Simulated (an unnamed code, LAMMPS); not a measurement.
# Liquid propylene carbonate at 300 K (117 atoms) in motion, part 2 of 2

Wanted: a short trajectory of liquid propylene carbonate at 300 K (117 atoms) with its pair distributions.

unnamed code; Kohn-Sham DFT, PBE+D4, PAW (set soft_2), plane waves.

The cell: 36 C, 27 O and 54 H. The network of contacts between molecules at the start is that of the classical potential that made the cell. The density was typed from a rule of thumb and may lie off the real one at this temperature. Sampling is at Γ alone, for a cell whose shortest periodic width is 11 Å.

So far, density (g/cm³): step 5 (local order late in the run) 1.20.

### Step 6. Single point at the last frame

The last frame is solved again with fuller output, to read the electronic structure of a thermally displaced geometry.

File input.yaml:

```yaml
crystal:
  lattice:
    - [10.83035, 0.0, 0.0]
    - [0.0, 10.83035, 0.0]
    - [0.0, 0.0, 10.83035]
  atoms:
    - { symbol: C, position: [0.89589, 0.53131, 0.71417] }
    - { symbol: C, position: [0.97662, 0.41482, 0.6844] }
    - { symbol: C, position: [0.91321, 0.30003, 0.63966] }
    - { symbol: O, position: [0.94337, 0.28891, 0.51103] }
    - { symbol: C, position: [0.0312, 0.37542, 0.48656] }
    - { symbol: O, position: [0.06868, 0.39322, 0.38374] }
    - { symbol: O, position: [0.05757, 0.4436, 0.58684] }
    - { symbol: H, position: [0.84519, 0.52261, 0.80091] }
    - { symbol: H, position: [0.82368, 0.54466, 0.64576] }
    - { symbol: H, position: [0.95233, 0.61302, 0.71513] }
    - { symbol: H, position: [0.03376, 0.3948, 0.76656] }
    - { symbol: H, position: [0.94359, 0.21386, 0.67735] }
    - { symbol: H, position: [0.81601, 0.29727, 0.6449] }
    - { symbol: C, position: [0.80059, 0.94486, 0.48796] }
    - { symbol: C, position: [0.74317, 0.86226, 0.58572] }
    - { symbol: C, position: [0.67208, 0.93526, 0.68503] }
    - { symbol: O, position: [0.54697, 0.90579, 0.66823] }
    - { symbol: C, position: [0.53805, 0.81024, 0.58157] }
    - { symbol: O, position: [0.44116, 0.76426, 0.55175] }
    - { symbol: O, position: [0.65327, 0.77935, 0.54377] }
    - { symbol: H, position: [0.87258, 0.00557, 0.52716] }
    - { symbol: H, position: [0.73426, 0.00259, 0.44041] }
    - { symbol: H, position: [0.8569, 0.8929, 0.41787] }
    - { symbol: H, position: [0.81791, 0.80667, 0.62662] }
    - { symbol: H, position: [0.68625, 0.90231, 0.77637] }
    - { symbol: H, position: [0.68403, 0.03482, 0.6793] }
    - { symbol: C, position: [0.81798, 0.53366, 0.29848] }
    - { symbol: C, position: [0.6924, 0.53733, 0.24016] }
    - { symbol: C, position: [0.59725, 0.63729, 0.2559] }
    - { symbol: O, position: [0.60307, 0.71323, 0.14345] }
    - { symbol: C, position: [0.66568, 0.64823, 0.05521] }
    - { symbol: O, position: [0.68374, 0.67478, 0.94977] }
    - { symbol: O, position: [0.71141, 0.54133, 0.11023] }
    - { symbol: H, position: [0.85287, 0.44007, 0.28752] }
    - { symbol: H, position: [0.80741, 0.56051, 0.39604] }
    - { symbol: H, position: [0.88664, 0.59648, 0.25678] }
    - { symbol: H, position: [0.65192, 0.44775, 0.24599] }
    - { symbol: H, position: [0.50374, 0.59899, 0.27347] }
    - { symbol: H, position: [0.6239, 0.70419, 0.32604] }
    - { symbol: C, position: [0.34412, 0.88018, 0.8302] }
    - { symbol: C, position: [0.23987, 0.88145, 0.93218] }
    - { symbol: C, position: [0.20393, 0.00628, 0.98684] }
    - { symbol: O, position: [0.09673, 0.04116, 0.91507] }
    - { symbol: C, position: [0.0596, 0.94444, 0.85036] }
    - { symbol: O, position: [0.98474, 0.94036, 0.77233] }
    - { symbol: O, position: [0.13066, 0.83775, 0.87174] }
    - { symbol: H, position: [0.35463, 0.78433, 0.79503] }
    - { symbol: H, position: [0.43082, 0.91272, 0.87718] }
    - { symbol: H, position: [0.32235, 0.94871, 0.75814] }
    - { symbol: H, position: [0.27042, 0.81831, 0.00368] }
    - { symbol: H, position: [0.16916, 0.99336, 0.08301] }
    - { symbol: H, position: [0.26461, 0.08436, 0.9732] }
    - { symbol: C, position: [0.1357, 0.74156, 0.56565] }
    - { symbol: C, position: [0.1906, 0.8003, 0.45212] }
    - { symbol: C, position: [0.235, 0.71218, 0.34951] }
    - { symbol: O, position: [0.13903, 0.72714, 0.25355] }
    - { symbol: C, position: [0.08104, 0.83853, 0.27962] }
    - { symbol: O, position: [0.02439, 0.89251, 0.20445] }
    - { symbol: O, position: [0.11114, 0.88197, 0.39071] }
    - { symbol: H, position: [0.07198, 0.80457, 0.61568] }
    - { symbol: H, position: [0.2156, 0.72882, 0.62657] }
    - { symbol: H, position: [0.09949, 0.64868, 0.54518] }
    - { symbol: H, position: [0.26848, 0.85603, 0.48907] }
    - { symbol: H, position: [0.32766, 0.74402, 0.31088] }
    - { symbol: H, position: [0.24151, 0.62039, 0.38255] }
    - { symbol: C, position: [0.71415, 0.21322, 0.24705] }
    - { symbol: C, position: [0.81075, 0.15212, 0.1648] }
    - { symbol: C, position: [0.76039, 0.05404, 0.08199] }
    - { symbol: O, position: [0.74612, 0.11707, 0.96132] }
    - { symbol: C, position: [0.80257, 0.22493, 0.96961] }
    - { symbol: O, position: [0.80046, 0.29608, 0.88462] }
    - { symbol: O, position: [0.85634, 0.23895, 0.07834] }
    - { symbol: H, position: [0.74153, 0.29196, 0.3094] }
    - { symbol: H, position: [0.68038, 0.1283, 0.29823] }
    - { symbol: H, position: [0.63913, 0.24694, 0.1881] }
    - { symbol: H, position: [0.88428, 0.10805, 0.22149] }
    - { symbol: H, position: [0.81886, 0.97107, 0.0734] }
    - { symbol: H, position: [0.66681, 0.02478, 0.10202] }
    [... 33 atom lines left out ...]
    - { symbol: H, position: [0.09532, 0.64396, 0.00799] }
    - { symbol: H, position: [0.98038, 0.53775, 0.9906] }
    - { symbol: H, position: [0.13014, 0.52259, 0.9065] }
    - { symbol: H, position: [0.10245, 0.48671, 0.18705] }
    - { symbol: H, position: [0.08424, 0.2851, 0.16137] }
    - { symbol: H, position: [0.09886, 0.28376, 0.99792] }
kpoints:
  mp_grid: { grid: [1, 1, 1] }
hamiltonian:
  xc: pbe
  dispersion: d4
scf:
  occupations: { method: gaussian, width: 0.05 }
output:
  forces: true
  stress: true
  populations: intrinsic
  dos:
    method: { smearing: { sigma: 0.1 } }
    de: 0.1
    projected: { site_lists: { C: [C], H: [H], O: [O] } }
  eigenvalues: true
  write_density: true
  write_potential: true
  volumetric_format: npy
```

Launch:

```
dft run input.yaml --threads 4 --pin off --max-ram 8192MiB --backend cpu --events-out ev --progress --plain --runs-dir out
```

The job ended after 15 s (4 threads of Arm Neoverse V2, shared host; peak memory 1.4 GiB).

The program notes that the exchange-correlation potential is rough where the density is thin.

The run gave:

- free energy: -25206.9182 eV
- free energy per atom: -215.4437 eV/atom
- SCF cycles: 10
- pressure: 1.622 GPa
- r.m.s. force component: 0.8933 eV/Å
- longest force: 3.591 eV/Å
- Fermi energy: 1.515 eV
- gap (highest filled to lowest empty level): 5.384 eV

Neighbours are counted within 1.34 Å (H-C), 1.85 Å (C-C), 1.73 Å (C-O), the cutoffs taken from the dynamics.

Length of the force by element and coordination:

```
element  coordination  atoms  mean length of the force (eV/Å)  spread  least  most
      C           all     36                             1.81   0.750  0.372  3.39
      C             3      9                             2.26   0.760  0.938  3.12
      C             4     27                             1.66   0.683  0.372  3.39
      H           all     54                            0.792   0.422  0.203  1.78
      O           all     27                             1.71   0.852  0.341  3.59
      O             1      9                             1.79   0.996  0.655  3.59
      O             2     18                             1.67   0.768  0.341  3.07
```

Intrinsic-atomic-orbital charges by element and coordination:

```
element  coordination  atoms  mean charge (e)  spread   least    most
      C           all     36            0.006   0.430  -0.553   0.673
      C             3      9            0.658  0.0063   0.650   0.673
      C             4     27           -0.211   0.240  -0.553   0.056
      H           all     54            0.190  0.0164   0.148   0.218
      O           all     27           -0.387  0.0619  -0.506  -0.318
      O             1      9           -0.472  0.0174  -0.506  -0.444
      O             2     18           -0.345  0.0151  -0.369  -0.318
```

Density of states as counts of states in windows of 1 eV (from the Fermi level), total and the larger projections:

```
from (eV)  to (eV)  total   C p   O p  H s  C s
      -18      -17    0.0   0.0   0.0  0.0  0.0
      -17      -16    9.1   1.0   1.2  1.5  5.0
      -16      -15    8.9   0.8   1.2  1.4  4.9
      -15      -14    2.1   0.4   0.4  0.4  0.9
      -14      -13   15.9   2.8   2.6  3.3  6.6
      -13      -12   12.9   3.3   4.5  1.9  2.8
      -12      -11   18.2   5.7   6.4  1.3  2.6
      -11      -10    4.8   1.6   1.9  0.1  0.5
      -10       -9   17.3   8.4   5.7  2.1  0.2
       -9       -8   33.9  12.9  11.1  5.3  1.9
       -8       -7   27.7   9.6  11.7  3.3  0.5
       -7       -6   42.5  19.8  13.8  6.6  0.3
       -6       -5   37.2  13.5  15.1  6.8  0.3
       -5       -4   22.0   9.8   7.1  4.0  0.3
       -4       -3   47.8   5.8  37.1  3.9  0.2
       -3       -2    5.7   1.1   3.8  0.6  0.0
       -2        2    0.0   0.0   0.0  0.0  0.0
        2        3    4.9   1.9   1.2  0.8  0.3
        3        4   25.3  10.2   6.5  3.0  1.3
        4        5   23.2   5.9   1.8  5.3  2.3
```

Between -26 and -18 eV lie 54 more states.

The levels nearest the highest filled one (over half full), pooled over k-points and spins:

```
level less the highest filled one (eV)  occupation
                                -0.370           2
                                -0.338           2
                                -0.311           2
                                -0.300           2
                               -0.0502           2
                                     0           2
                                  5.38           0
                                  5.61           0
                                  5.75           0
                                  5.86           0
                                  5.90           0
                                  5.99           0
```

Electrostatic potential energy in the ac plane at fractional y = 0.531, with atoms of C and H and O within 0.2 Å of it. With pseudopotentials it is smooth inside the atoms' cores, unlike the true potential.

Values in eV, 13 rows by 16 columns, each cell a mean:
```
 -9 -26 -14   4   5   5   5   5   5   6   6   6   6   6   4  -8
  5  -2 -12   4   5   5   5   4  -2   3   6   6   5   3   4   5
  5   5   4   5   5   4   4   2 -20  -3   5   6   4 -22  -8   2
  4   5   5   5   5   5   4   3   2   2   5   6   4 -15 -39 -13
  4   5   6   6   6   5   5   2   2  -4   3   6  -1 -22 -12  -1
  4   5   6   6   6   6   4   0  -2   3   5   6   4   3   4   5
  5   5   5   5   5   6   5   3   0   5   6   5   5   4   5   5
  6   6   6   5   5   5   6   5   3   6   6   5  -2  -4   4   5
  6   6   6   5   5   5   6   5   5   4   2   0 -16 -27  -1   5
  5   4   5   5   6   6   5   4   3   2 -22 -35 -21 -27  -1   5
  4   0   1   3   3   5   6   5   5   3 -12 -29  -3   3   5   5
  4  -1  -6  -4 -20   1   6   6   6   5 -10 -39 -10   6   6   5
-12 -32 -12   2   3   5   6   6   6   5   3  -3   5   6   5  -8
```
Columns run along a (10.8 Å; values clipped at the 3rd and 97th percentile), rows up along c (10.8 Å). Atoms in or near the plane, at fractional coordinates: C at (0.90, 0.71), H at (0.85, 0.80), H at (0.82, 0.65), C at (0.82, 0.30), C at (0.69, 0.24), O at (0.71, 0.11), H at (0.53, 0.82), C at (0.09, 0.00), H at (0.98, 0.99), H at (0.13, 0.91).

Valence density in the ac plane at fractional y = 0.531, with atoms of C and H and O within 0.2 Å of it. It is the smooth field of the valence electrons, not physical close to the nuclei.

Values in e/Å³, 13 rows by 16 columns, each cell a mean:
```
0.9 1.4 1.0 0.1 0.0 0.0 0.0 0.0 0.0 0.0 0.0 0.0 0.0 0.0 0.0 0.5
0.1 0.4 0.6 0.1 0.0 0.0 0.0 0.1 0.3 0.1 0.0 0.0 0.0 0.1 0.1 0.0
0.0 0.0 0.0 0.0 0.0 0.0 0.0 0.2 1.1 0.5 0.0 0.0 0.1 1.1 0.8 0.2
0.1 0.0 0.0 0.0 0.0 0.0 0.0 0.1 0.2 0.3 0.1 0.0 0.2 1.1 1.8 0.8
0.1 0.1 0.0 0.0 0.0 0.0 0.1 0.1 0.3 0.9 0.5 0.1 0.3 1.2 0.8 0.3
0.2 0.2 0.1 0.0 0.0 0.0 0.1 0.2 0.3 0.2 0.1 0.0 0.0 0.1 0.1 0.1
0.0 0.0 0.0 0.0 0.0 0.0 0.0 0.3 0.6 0.2 0.0 0.0 0.0 0.0 0.0 0.0
0.0 0.0 0.0 0.0 0.0 0.0 0.0 0.2 0.4 0.1 0.0 0.1 0.4 0.5 0.1 0.0
0.0 0.0 0.0 0.0 0.0 0.0 0.0 0.0 0.1 0.1 0.2 0.3 1.1 1.4 0.4 0.0
0.0 0.1 0.0 0.0 0.0 0.0 0.0 0.1 0.1 0.3 1.1 1.6 1.4 1.3 0.5 0.1
0.1 0.3 0.3 0.2 0.4 0.2 0.0 0.0 0.0 0.1 0.9 1.9 0.6 0.2 0.1 0.0
0.1 0.5 0.6 0.7 2.0 0.6 0.0 0.0 0.0 0.1 1.3 5.3 1.6 0.1 0.0 0.0
1.0 1.5 0.9 0.2 0.4 0.1 0.0 0.0 0.0 0.0 0.3 0.7 0.3 0.0 0.0 0.5
```
Columns run along a (10.8 Å), rows up along c (10.8 Å). Atoms in or near the plane, at fractional coordinates: C at (0.90, 0.71), H at (0.85, 0.80), H at (0.82, 0.65), C at (0.82, 0.30), C at (0.69, 0.24), O at (0.71, 0.11), H at (0.53, 0.82), C at (0.09, 0.00), H at (0.98, 0.99), H at (0.13, 0.91).

Mean intrinsic-atomic-orbital charges: C +0.01, H +0.19, O -0.39 e. The largest share in the top eV of filled states is O p (76 % of the projected weight), and in the lowest eV of empty states C p (48 % of the projected weight).

A closer look about O45, which bears the longest force: 8 atoms, nearest first, numbered in the order of the input, with positions taken from that point.

```
atom      x      y      z  distance (Å)  bonds  intrinsic-atomic-orbital charge (e)     Fx     Fy  Fz (eV/Å)
 O45   0.00   0.00   0.00          0.00      1                                -0.48  -2.92   0.63      -1.99
 C44   0.81   0.04   0.85          1.17      3                                 0.66   2.12  -2.01       0.54
 O46   1.58  -1.11   1.08          2.21      2                                -0.37  -0.62   1.36       0.87
 O43   1.21   1.09   1.55          2.25      2                                -0.34  -0.42   0.24      -0.19
 H60   0.94  -1.47  -1.70          2.44      1                                 0.19   0.10  -0.45      -0.37
 H24  -1.81  -1.45  -1.58          2.80      1                                 0.20  -0.17   0.08       0.12
 H21  -1.21   0.71  -2.66          3.00      1                                 0.20  -0.39  -0.09       0.39
 H12  -0.45   2.96  -1.03          3.17      1                                 0.20   0.53  -0.57       0.97
```

The column of bonds counts only the pairs H-C within 1.34 Å, C-C within 1.85 Å, C-O within 1.73 Å; other neighbours, such as metal atoms beside each other in a compound, aren't counted, and periodic images can show an atom twice.

### Step 7. Another setting: hamiltonian.xc = "pbesol"

PBEsol restores the gradient expansion of exchange for slowly varying densities and usually gives shorter bonds in solids than PBE. Changed here: hamiltonian.xc = "pbesol".

This step: Kohn-Sham DFT, PBEsol+D4, PAW (set soft_2), plane waves (unnamed code).

input.yaml, the sections that differ from step 6:

```yaml
hamiltonian:
  xc: pbesol
  dispersion: d4
output:
  forces: true
  stress: true
  populations: true
  dos:
    method: { smearing: { sigma: 0.1 } }
    de: 0.1
    projected: { site_lists: { C: [C], H: [H], O: [O] } }
  eigenvalues: true
# crystal, kpoints, scf: as in step 6
```

It took 14 s on 4 threads; peak memory 1.4 GiB.

Geometry and reference: those of the single point at the last frame.

Forces differ from those of the single point at the last frame by 144 meV/Å r.m.s., 16 % of their size; the pressure by -0.83 GPa and the gap by -0.026 eV.

### Step 8. Results

- mean temperature, second half: 312.6 K
- temperature swing, second half: 17.83 K
- slope of the conserved energy against time, by least squares: -0.1594 meV/atom/ps
- free energy per atom: -215.4437 eV/atom
- pressure: 1.622 GPa
- r.m.s. force component: 0.8933 eV/Å
- gap (highest filled to lowest empty level): 5.384 eV
- wall time of the 4 DFT runs: 42 min

Over the second half of 200 fs the temperature averages 313 K with swings of 18 K r.m.s. The conserved energy stays within 0.100 meV/atom, peak to peak. The run spans 0.20 ps, too short for its means to be equilibrium values. Counting bonds as in the table, 75 % of C atoms have 4, all H atoms have 1 and 67 % of O atoms have 2 bonded neighbours. The highest filled and lowest empty levels differ by 5.38 eV (at Γ alone); a semilocal functional tends to put such gaps too low. In a disordered cell it changes from sample to sample and from frame to frame.

What to keep in mind: The network of contacts between molecules at the start is that of the classical potential that made the cell; DFT moved the atoms only locally, and no bond changed. The pressure of 1.6 GPa is that of one thermal frame at a volume set beforehand, without the kinetic term and with the strain of bonds inside molecules.

[Logs are printed without paths, hosts, clocks, repeated set-up lines and the standing remarks that a program may print on its own settings, such as how far it seeks lower states.]

[Hosts, paths, dates, database ids (printed as entryN), source tags and the programs' standing remarks are cut or masked in the printed files.]
